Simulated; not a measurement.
# Simulated STM of Pd(110)-(1x2)-Cl, hollow site, part 2 of 4

Aim: Tersoff-Hamann images and vacuum spectra of Pd(110)-(1x2)-Cl, hollow site.

Plane-wave DFT, PBE-D3(BJ), built-in PAW (the session's first sound run).

So far, work function, upper face (eV): step 2 (relaxing the slab) 5.21.

## 3. Images and spectra

This step: plane-wave DFT, PBE-D3(BJ), built-in PAW; Tersoff-Hamann images.

In the Tersoff-Hamann model the current follows the density of the states between the Fermi level and the bias, at the tip's place. That density is a faint tail, so the mesh is dense, empty bands are added and converged tightly, and narrow windows give the spectrum.

input.yaml

```yaml
crystal:
  lattice:
    - [7.78, 0.0, 0.0]
    - [0.0, 2.7506453788, 0.0]
    - [0.0, 0.0, 23.106176284]
  atoms:
    - { symbol: Pd, position: [0.0, 0.0, 0.3678670108] }
    - { symbol: Pd, position: [0.5, 0.0, 0.3678670108] }
    - { symbol: Pd, position: [0.25, 0.5, 0.4273888751] }
    - { symbol: Pd, position: [0.75, 0.5, 0.4273888751] }
    - { symbol: Pd, position: [-0.0066627579, 0.0, 0.4875197008] }
    - { symbol: Pd, position: [0.5066627579, 0.0, 0.4875197008] }
    - { symbol: Pd, position: [0.25, 0.5, 0.5437145513] }
    - { symbol: Pd, position: [0.75, 0.5, 0.5527409418] }
    - { symbol: Pd, position: [-0.0008807562, 0.0, 0.6083333407] }
    - { symbol: Pd, position: [0.5008807562, 0.0, 0.6083333407] }
    - { symbol: Cl, position: [0.25, 0.5, 0.6593099486] }
kpoints:
  mp_grid: { grid: [8, 22, 1] }
hamiltonian:
  xc: pbe
  dispersion: d3bj
scf:
  occupations: { method: fermi_dirac, width: 0.05 }
  convergence: { dr2_threshold: 1.0e-09 }
  n_extra_bands: 23
efield:
  axis: 3
  dipole_correction: true
  ramp_position: 0.97
  ramp_width: 0.06
output:
  band_densities:
    - { e_range: [-0.2, 0] }
    - { e_range: [-0.7, 0] }
    - { e_range: [-1.5, 0] }
    - { e_range: [0, 0.2] }
    - { e_range: [0, 0.7] }
    - { e_range: [0, 1.5] }
    - { e_range: [-2.0, -1.8] }
    - { e_range: [-1.8, -1.6] }
    - { e_range: [-1.6, -1.4] }
    - { e_range: [-1.4, -1.2] }
    - { e_range: [-1.2, -1.0] }
    - { e_range: [-1.0, -0.8] }
    - { e_range: [-0.8, -0.6] }
    - { e_range: [-0.6, -0.4] }
    - { e_range: [-0.4, -0.2] }
    - { e_range: [0.2, 0.4] }
    - { e_range: [0.4, 0.6] }
    - { e_range: [0.6, 0.8] }
    - { e_range: [0.8, 1.0] }
    - { e_range: [1.0, 1.2] }
    - { e_range: [1.2, 1.4] }
    - { e_range: [1.4, 1.6] }
    - { e_range: [1.6, 1.8] }
    - { e_range: [1.8, 2.0] }
  band_residual_tolerance: 0.0001
  dos: { projected: true, e_range: [-5, 4] }
  write_potential: true
  write_density: true
  volumetric_format: npy
```

The run is started by

```bash
> dft run input.yaml --threads 4 --pin off --max-ram 6144MiB --backend cpu --events-out ev --progress --plain --runs-dir out
```

Numbers of over 12 decimals in the logs are rounded to 6 here.

What it wrote:

```text
[...]
Crystal: 11 atoms, lattice volume = 494.473 Å³
Basis set: ecut = 420 eV, 9687 PW (Γ)
Bands: 117, of which v1, the nominal top of the filled ones, is band 94 counted from 1 (93 counted from 0)
Symmetry: 4 space group operations
[...]
k-points: 60 of 176
[...]
SCF iter   1: F=—  HF=-70809.428340 eV  |F-HF|=—  |Δ(HF+E_count)|=         —  Δρ=8.27e-3  dr2=2.48e0  ethr=1.77e-3  p=-0.045 e·Å  D=-1.66e-2 V/Å  ΔV_dip=0.38 eV  dr2_dipole=6.66e-1  V_vac-E_F(+/−)=4.94/4.55 eV  ⟨swp⟩=8.4  Hψ=32462  notcnv=0  defer=385
[...]
SCF iter  15: F=-70809.383254 eV  HF=-70809.383254 eV  |F-HF|=7.42e-10  |Δ(HF+E_count)|=   6.50e-9  Δρ=1.66e-7  dr2=3.52e-10  ethr=1.00e-12  p=-0.049 e·Å  D=-1.81e-2 V/Å  ΔV_dip=0.42 eV  dr2_dipole=2.29e-12  V_vac-E_F(+/−)=5.22/4.80 eV  ⟨swp⟩=21.7  Hψ=32288  notcnv=0
SCF 1 converged in 15 iterations: F = -70809.383254 eV  dr2 = 3.52e-10
[...]
SCF converged after 15 iterations
Free energy (F): -70809.383254 eV
[...]
Internal energy: -70809.180697 eV  (E = F + TS)
E sigma→0 (E₀):  -70809.281975 eV
Entropy (-TS):   -0.202557 eV (-18.414 meV/atom)
Fermi energy:    2.831385 eV
Dipole field:    D = -0.018109 V/Å  (p = -0.049486 e·Å, saw-weighted, corrected)
Work function:   Φ+ = 5.2231 eV   Φ− = 4.8046 eV
[...]
--- Band table (eV; the first three rows and the last of 60) ---
  k-point 0: bands = [... 90 lower, 2.6236, 2.6852, 2.6939, 2.7368, 2.7867, 2.8792, 3.0341, 3.1318, ... 19 higher]
  k-point 1: bands = [... 90 lower, 2.5497, 2.5917, 2.6535, 2.7164, 2.7833, 2.9238, 2.9903, 3.1231, ... 19 higher]
  k-point 2: bands = [... 90 lower, 2.4196, 2.4780, 2.5295, 2.8069, 2.8585, 2.8714, 3.0000, 3.0962, ... 19 higher]
  k-point 59: bands = [... 90 lower, 2.9522, 2.9683, 2.9938, 3.0031, 5.4488, 5.4934, 5.5161, 5.5240, ... 19 higher]
--- Band densities, each state counted as filled ---
  window                                       electrons  max residual (eV)  cut levels
  e_range: [-0.2, 0]                            5.636364             5.3e-6           0
  e_range: [-0.7, 0]                           18.397727             5.3e-6           0
  e_range: [-1.5, 0]                           36.227273             5.3e-6           0
  e_range: [0, 0.2]                             4.045455             1.4e-5           0
  e_range: [0, 0.7]                             5.886364             4.4e-5           0
  e_range: [0, 1.5]                             7.965909             4.8e-5           0
  e_range: [-2, -1.8]                           4.318182             2.6e-6           0
  e_range: [-1.8, -1.6]                         3.613636             2.4e-6           0
  e_range: [-1.6, -1.4]                         4.204545             2.5e-6           0
  e_range: [-1.4, -1.2]                         4.931818             2.5e-6           0
  e_range: [-1.2, -1]                           4.113636             2.5e-6           0
  e_range: [-1, -0.8]                           4.193182             2.7e-6           0
  e_range: [-0.8, -0.6]                         4.375000             2.7e-6           0
  e_range: [-0.6, -0.4]                         4.954545             2.6e-6           0
  e_range: [-0.4, -0.2]                         5.761364             2.7e-6           0
  e_range: [0.2, 0.4]                           0.897727             1.6e-5           0
  e_range: [0.4, 0.6]                           0.579545             4.4e-5           0
  e_range: [0.6, 0.8]                           0.625000             4.2e-5           0
  e_range: [0.8, 1]                             0.522727             4.1e-5           0
  e_range: [1, 1.2]                             0.465909             4.6e-5           0
  e_range: [1.2, 1.4]                           0.579545             4.8e-5           0
  e_range: [1.4, 1.6]                           0.431818             3.2e-5           0
  e_range: [1.6, 1.8]                           0.681818             5.0e-5           0
  e_range: [1.8, 2]                             0.500000             4.1e-5           0
```

Run time: 1.7 min. Hardware: 4 threads of Intel Xeon Platinum 8488C (Sapphire Rapids), shared host; peak memory 3.8 GiB; 6.6 min of CPU time.

In the SCF lines HF is the Harris–Foulkes energy and dr2 the Hartree energy of the density residual, in eV; the loop may stop once dr2 is under the threshold and the program's other checks hold. Hψ counts applications of the Hamiltonian.

Numbers from this step:

| Quantity | Value |
| --- | --- |
| energy at zero smearing | -70809.2820 eV |
| work function, upper face | 5.223 eV |
| work function, lower face | 4.805 eV |
| dipole along the normal | -0.04949 e·Å |
| decay constant at -0.2 V | 1.305 Å⁻¹ |
| decay constant at -0.7 V | 1.319 Å⁻¹ |
| decay constant at -1.5 V | 1.349 Å⁻¹ |
| decay constant at +0.2 V | 1.291 Å⁻¹ |
| decay constant at +0.7 V | 1.212 Å⁻¹ |
| decay constant at +1.5 V | 1.138 Å⁻¹ |
| step between the vacuum levels | 0.4184 eV |

Tip height over the top atom over a1 and a2. Constant current at the density 1.452e-07 e/Å^3, sample bias +0.7 V.

Values in Å, 12 rows by 16 columns, each cell a mean:
```
4.96 5.02 5.07 5.11 5.12 5.10 5.05 4.99 4.94 4.91 4.90 4.90 4.90 4.90 4.90 4.92
4.97 5.02 5.07 5.11 5.12 5.10 5.05 5.00 4.95 4.91 4.90 4.90 4.90 4.90 4.90 4.92
4.97 5.03 5.08 5.12 5.13 5.11 5.06 5.00 4.95 4.91 4.90 4.90 4.90 4.90 4.91 4.92
4.97 5.03 5.09 5.13 5.14 5.11 5.07 5.00 4.95 4.92 4.90 4.90 4.90 4.90 4.91 4.93
4.97 5.03 5.09 5.13 5.14 5.12 5.07 5.01 4.95 4.92 4.90 4.90 4.90 4.90 4.91 4.93
4.98 5.04 5.09 5.13 5.14 5.12 5.07 5.01 4.95 4.92 4.90 4.90 4.90 4.90 4.91 4.93
4.98 5.03 5.09 5.13 5.14 5.12 5.07 5.01 4.95 4.92 4.90 4.90 4.90 4.90 4.91 4.93
4.97 5.03 5.09 5.13 5.14 5.12 5.07 5.01 4.95 4.92 4.90 4.90 4.90 4.90 4.91 4.93
4.97 5.03 5.08 5.12 5.13 5.11 5.06 5.00 4.95 4.92 4.90 4.90 4.90 4.90 4.91 4.92
4.97 5.02 5.08 5.12 5.12 5.10 5.06 5.00 4.95 4.91 4.90 4.90 4.90 4.90 4.90 4.92
4.96 5.02 5.07 5.11 5.12 5.10 5.05 4.99 4.94 4.91 4.90 4.90 4.90 4.90 4.90 4.92
4.96 5.02 5.07 5.11 5.12 5.10 5.05 4.99 4.94 4.91 4.90 4.90 4.90 4.90 4.90 4.92
```
Columns: a1 from 0 to 0.963; rows upwards: a2 from 0 to 0.95.

Tip height over the top atom over a1 and a2. Constant current at the density 2.374e-05 e/Å^3, sample bias -0.7 V.

Values in Å, 12 rows by 16 columns, each cell a mean:
```
2.90 3.05 3.17 3.25 3.26 3.22 3.12 2.98 2.84 2.69 2.55 2.43 2.38 2.47 2.61 2.75
2.91 3.06 3.18 3.26 3.28 3.24 3.14 2.99 2.84 2.69 2.54 2.41 2.37 2.46 2.60 2.74
2.92 3.07 3.20 3.28 3.30 3.26 3.15 3.00 2.84 2.68 2.52 2.40 2.35 2.45 2.59 2.74
2.92 3.09 3.22 3.30 3.32 3.28 3.17 3.02 2.85 2.67 2.51 2.38 2.33 2.43 2.57 2.73
2.93 3.10 3.23 3.31 3.33 3.29 3.18 3.03 2.85 2.67 2.49 2.36 2.31 2.41 2.56 2.73
2.93 3.10 3.24 3.32 3.34 3.29 3.19 3.03 2.85 2.66 2.49 2.35 2.30 2.40 2.56 2.73
2.93 3.10 3.23 3.32 3.33 3.29 3.19 3.03 2.85 2.66 2.49 2.36 2.31 2.41 2.56 2.73
2.93 3.09 3.22 3.31 3.32 3.28 3.18 3.02 2.85 2.67 2.50 2.37 2.32 2.42 2.57 2.73
2.92 3.08 3.21 3.29 3.31 3.27 3.16 3.01 2.85 2.68 2.52 2.39 2.34 2.44 2.58 2.74
2.91 3.06 3.19 3.27 3.29 3.24 3.14 3.00 2.84 2.69 2.53 2.41 2.36 2.46 2.60 2.74
2.90 3.05 3.17 3.25 3.27 3.23 3.13 2.99 2.84 2.69 2.54 2.42 2.38 2.47 2.61 2.74
2.90 3.04 3.16 3.25 3.26 3.22 3.12 2.98 2.84 2.69 2.55 2.43 2.38 2.48 2.61 2.75
```
Columns: a1 from 0 to 0.963; rows upwards: a2 from 0 to 0.95.

Tip height over the top atom over a1 and a2. Constant current at the density 1.219e-07 e/Å^3, sample bias -0.7 V.

Values in Å, 12 rows by 16 columns, each cell a mean:
```
4.99 5.09 5.16 5.21 5.22 5.20 5.13 5.04 4.93 4.81 4.68 4.59 4.56 4.62 4.73 4.85
4.99 5.09 5.16 5.21 5.22 5.20 5.14 5.05 4.93 4.81 4.68 4.59 4.56 4.62 4.73 4.85
4.99 5.09 5.17 5.22 5.22 5.20 5.14 5.05 4.94 4.81 4.68 4.59 4.56 4.62 4.73 4.85
4.99 5.09 5.17 5.22 5.23 5.20 5.14 5.05 4.94 4.81 4.67 4.58 4.56 4.62 4.73 4.85
4.99 5.09 5.17 5.22 5.23 5.21 5.15 5.05 4.94 4.81 4.67 4.58 4.55 4.62 4.73 4.85
4.99 5.10 5.17 5.22 5.23 5.21 5.15 5.05 4.94 4.81 4.67 4.58 4.55 4.62 4.73 4.86
4.99 5.10 5.17 5.22 5.23 5.21 5.15 5.05 4.94 4.81 4.67 4.58 4.55 4.62 4.73 4.86
4.99 5.09 5.17 5.22 5.23 5.21 5.14 5.05 4.94 4.81 4.67 4.58 4.56 4.62 4.73 4.85
4.99 5.09 5.17 5.22 5.23 5.20 5.14 5.05 4.94 4.81 4.68 4.59 4.56 4.62 4.73 4.85
4.99 5.09 5.16 5.21 5.22 5.20 5.14 5.05 4.94 4.81 4.68 4.59 4.56 4.62 4.73 4.85
4.99 5.09 5.16 5.21 5.22 5.20 5.14 5.04 4.93 4.81 4.68 4.59 4.56 4.62 4.73 4.85
4.99 5.09 5.16 5.21 5.22 5.19 5.13 5.04 4.93 4.81 4.68 4.59 4.56 4.62 4.73 4.85
```
Columns: a1 from 0 to 0.963; rows upwards: a2 from 0 to 0.95.

Tip height over the top atom over a1 and a2. Constant current at the density 1.627e-07 e/Å^3, sample bias -1.5 V.

Ten even steps from '_' (4.60 Å) to '@' (5.24 Å):
```
++**##%%%%@@@@@@@@@@%%####**==--::..__________..::--==
++**##%%%%@@@@@@@@@@%%####**==--::..__________..::--==
++**##%%@@@@@@@@@@@@%%####**==--::..__________..::--==
++**##%%@@@@@@@@@@@@%%####**==--::..__________..::--==
++**##%%@@@@@@@@@@@@%%%%##**==--::..__________..::--==
++**##%%@@@@@@@@@@@@%%%%##**==--::..__________..::--==
++**##%%@@@@@@@@@@@@%%%%##**==--::..__________..::--==
++**##%%@@@@@@@@@@@@%%%%##**==--::..__________..::--==
++**##%%@@@@@@@@@@@@%%%%##**==--::..__________..::--==
++**##%%@@@@@@@@@@@@%%%%##**==--::..__________..::--==
++**##%%@@@@@@@@@@@@%%%%##**==--::..__________..::--==
++**##%%@@@@@@@@@@@@%%%%##**==--::..__________..::--==
++**##%%@@@@@@@@@@@@%%%%##**==--::..__________..::--==
++**##%%@@@@@@@@@@@@%%%%##**==--::..__________..::--==
++**##%%@@@@@@@@@@@@%%%%##**==--::..__________..::--==
++**##%%@@@@@@@@@@@@%%####**==--::..__________..::--==
++**##%%@@@@@@@@@@@@%%####**==--::..__________..::--==
++**##%%%%@@@@@@@@@@%%####**==--::..__________..::--==
++**##%%%%@@@@@@@@@@%%####**==--::..__________..::--==
++**##%%%%@@@@@@@@@@%%####**==--::..__________..::--==
```
Columns: a1 from 0 to 0.963; rows upwards: a2 from 0 to 0.95.

Density over a1 and a2. Constant height 5 Å over the top atom, sample bias -0.7 V.

Ten even steps from '_' (0.41 × 1e-7 e/Å³) to '@' (2.32 × 1e-7 e/Å³):
```
--==++**##%%@@@@@@%%##**++==--::..______________....::
--==++**%%%%@@@@@@%%##**++==--::..______________....::
--==++##%%%%@@@@@@%%##**++==--::..______________....::
--==++##%%%%@@@@@@%%##**++==--::..______________....::
--==++##%%@@@@@@@@%%##**++==--::..______________....::
--==++##%%@@@@@@@@%%##**++==--::..______________....::
--==**##%%@@@@@@@@%%##**++==--::..______________....::
--==**##%%@@@@@@@@%%##**++==--::..______________....::
--==**##%%@@@@@@@@%%##**++==--::..______________....::
--==**##%%@@@@@@@@%%##**++==--::..______________....::
--==**##%%@@@@@@@@%%##**++==--::..______________....::
--==**##%%@@@@@@@@%%##**++==--::..______________....::
--==**##%%@@@@@@@@%%##**++==--::..______________....::
--==++##%%@@@@@@@@%%##**++==--::..______________....::
--==++##%%@@@@@@@@%%##**++==--::..______________....::
--==++##%%%%@@@@@@%%##**++==--::..______________....::
--==++##%%%%@@@@@@%%##**++==--::..______________....::
--==++**%%%%@@@@@@%%##**++==--::..______________....::
--==++**##%%@@@@@@%%##**++==--::..______________....::
--==++**##%%@@@@@@%%##**++==--::..______________....::
```
Columns: a1 from 0 to 0.963; rows upwards: a2 from 0 to 0.95.

Local density of states 4 A over the top atom against energy, zero at the Fermi level; values in e/(Å³ eV):

```csv
energy (eV),mean over the cell,over Cl (atom 11),over Pd (atom 9)
-1.90,6.6e-7,1.8e-6,4.4e-7
-1.70,4.9e-7,1.3e-6,3.4e-7
-1.50,5.4e-7,1.2e-6,4.3e-7
-1.30,1.1e-6,2.8e-6,7.4e-7
-1.10,8.0e-7,1.8e-6,5.8e-7
-0.90,9.2e-7,1.8e-6,6.9e-7
-0.70,8.3e-7,1.7e-6,6.5e-7
-0.50,2.1e-6,3.6e-6,1.9e-6
-0.30,2.1e-6,3.8e-6,2.0e-6
-0.10,3.7e-6,9.8e-6,2.6e-6
0.10,2.2e-6,6.0e-6,1.5e-6
0.30,1.6e-6,4.2e-6,9.7e-7
0.50,2.3e-6,2.5e-6,2.1e-6
0.70,3.6e-6,3.2e-6,3.5e-6
0.90,2.1e-6,2.3e-6,2.1e-6
1.10,2.4e-6,2.9e-6,2.3e-6
1.30,4.6e-6,7.2e-6,4.5e-6
1.50,2.1e-6,2.8e-6,2.0e-6
1.70,5.4e-6,9.6e-6,5.0e-6
1.90,6.1e-6,1.2e-5,5.6e-6
```

States from 0 to 0.2 eV. The planar mean of the window's density by height over the top atom:

| height over the top atom (Å) | planar mean of the window's density (e/Å³) |
| --- | --- |
| 1.50 | 3.2e-4 |
| 1.75 | 1.6e-4 |
| 2.00 | 8.3e-5 |
| 2.25 | 4.3e-5 |
| 2.50 | 2.2e-5 |
| 2.75 | 1.2e-5 |
| 3.00 | 6.0e-6 |
| 3.25 | 3.1e-6 |
| 3.50 | 1.6e-6 |
| 3.75 | 8.6e-7 |
| 4.00 | 4.5e-7 |
| 4.25 | 2.4e-7 |
| 4.50 | 1.2e-7 |
| 4.75 | 6.5e-8 |
| 5.00 | 3.5e-8 |
| 5.25 | 1.8e-8 |
| 5.50 | 9.7e-9 |
| 5.75 | 5.2e-9 |
| 6.00 | 2.7e-9 |
| 6.25 | 1.4e-9 |
| 6.50 | 7.5e-10 |

Projected DOS per atom over height of the atomic layer and energy from the Fermi level. Layers: Pd2 Pd2 Pd2 Pd2 Pd2 Cl from below.

Ten even steps from '_' (0.01 states/eV) to '@' (3.15 states/eV), each cell a mean:
```
____________
____________
____________
____________
____________
____________
____________
____________
__________..
++++++++==::
@@##**##%%::
%%++==**##..
%%++**==%%..
@@--==--%%..
##++++++##::
##**##**##..
++**++%%**::
++##==##==..
::++====--..
::**##++::..
..++%%++..::
__::----..==
```
Columns: height of the atomic layer (Å) from 8.5 to 15.2 (not evenly spaced); rows upwards: energy from the Fermi level (eV) from -4.97 to 3.92.

Band density in the ca plane at fractional y = 0.500, with atoms of Pd and Cl within 0.2 Å of it.

Ten steps, logarithmic in the rise over the least value, from '0' (0.00 Å⁻³) to '9' (0.42 Å⁻³), each cell a mean:
```
00011100000011000001110000000000000000000000
00011001111000011110000000000000000000000000
00000013444200134443100000000000000000000000
00000126777410368785200000000000000000000000
00000136898520368986200000000000000000000000
00000136898520368986200000000000000000000000
00000126777410368775200000000000000000000000
00000013444200134442100000000000000000000000
00011001111000011110000000000000000000000000
00011110000011000001110000000000000000000000
00111110000011000001110000000000000000000000
00011100000000000000110000000000000000000000
00011101232100123321000121100000000000000000
00001124565311466653003443210000000000000000
00001136888522699985125544421000000000000000
00001247898623699985136535421000000000000000
00001136888522689985125544321000000000000000
00001124565311466653003443210000000000000000
00011101232100123321000121100000000000000000
00011100000000000000110000000000000000000000
00111110000011000001110000000000000000000000
```
Columns run along c (16.0 Å, from fractional 0.29 to 0.98 of the cell), rows up along a (7.8 Å). Atoms in or near the plane, at fractional coordinates: Pd at (0.43, 0.25), Pd at (0.43, 0.75), Pd at (0.54, 0.25), Pd at (0.55, 0.75), Cl at (0.66, 0.25).

Band density in the ca plane at fractional y = 0.500, with atoms of Pd and Cl within 0.2 Å of it.

Ten steps, logarithmic in the rise over the least value, from '0' (0.0 Å⁻³) to '9' (1.3 Å⁻³), each cell a mean:
```
00111111000011100001111100000000000000000000
00111111121100111110111000000000000000000000
00011113454210134542100000000000000000000000
00000135787410357775200000000000000000000000
00000147898621379986310000000000000000000000
00000147898621379986310000000000000000000000
00000135787410357775200000000000000000000000
00011112454200134432100000000000000000000000
00111111111111011110111000000000000000000000
00111111000011100001111000000000000000000000
00111111000011100001111000000000000000000000
00111110010011001000110000000000000000000000
00111111333100123321000111100000000000000000
00011124676311357652002333210000000000000000
00001246898622689974114444310000000000000000
00001247999622699985224434310000000000000000
00001246898522589974114444310000000000000000
00011124676311367652002333210000000000000000
00111111332100123321000111100000000000000000
00111110010011001000110000000000000000000000
00111111000011100001111000000000000000000000
```
Columns run along c (16.0 Å, from fractional 0.29 to 0.98 of the cell), rows up along a (7.8 Å). Atoms in or near the plane, at fractional coordinates: Pd at (0.43, 0.25), Pd at (0.43, 0.75), Pd at (0.54, 0.25), Pd at (0.55, 0.75), Cl at (0.66, 0.25).

(Continued in part 3 of 4.)

[Logs are printed without paths, hosts, clocks, repeated set-up lines and the standing remarks that a program may print on its own settings, such as how far it seeks lower states.]

[Hosts, paths, dates, database ids (printed as entryN), source tags and the programs' standing remarks are cut or masked in the printed files.]
